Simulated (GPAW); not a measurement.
Entries from a set of simulations; values are calculated unless marked as measured.

```cif
data_sncl
_symmetry_space_group_name_H-M 'P 1'
_symmetry_Int_Tables_number 1
_cell_length_a 4.9197
_cell_length_b 4.9197
_cell_length_c 19.4178
_cell_angle_alpha 90.000
_cell_angle_beta 90.000
_cell_angle_gamma 120.000
_cell_volume 407.02
loop_
_atom_site_label
_atom_site_type_symbol
_atom_site_fract_x
_atom_site_fract_y
_atom_site_fract_z
_atom_site_occupancy
Cl1 Cl 0.66667 0.33333 0.36049 1
Sn2 Sn 0.66667 0.33333 0.48271 1
Sn3 Sn 0.33333 0.66667 0.51729 1
Cl4 Cl 0.33333 0.66667 0.63951 1
_calc_subject 'Cl-SnSn-Cl chair monolayer: work function by functional and basis'
_calc_method 'GPAW, PAW setups; slab in vacuum (and 2 further levels or steps)'
_calc_program 'GPAW 26.7.0'
_calc_settings_of_one_run 'mode pw, cutoff 400 eV, PBE, k mesh (9, 9), fermi-dirac smearing, smearing width 0.05 eV, nbands 200, dipole on, probe 4.8 Å, vac 7 Å'
_calc_cost '10 runs, 31 min in all on 1 thread of Arm Neoverse V2, shared host (the runs of this entry)'
_calc_notes 'A level lies at the Fermi level, so the layer came out without a gap at this level of theory, however far the next level lies. The layer’s cell and atoms come from the relaxation; spin-orbit coupling and temperature are left out.'
_calc_work_function_both_faces '6.39 eV'
_calc_dipole_along_the_normal '2.2e-4 e Å, near the numerical noise'
```

[Logs are printed without paths, hosts, clocks, repeated set-up lines and the standing remarks that a program may print on its own settings, such as how far it seeks lower states.]

[Hosts, paths, dates, database ids (printed as entryN), source tags and the programs' standing remarks are cut or masked in the printed files.]
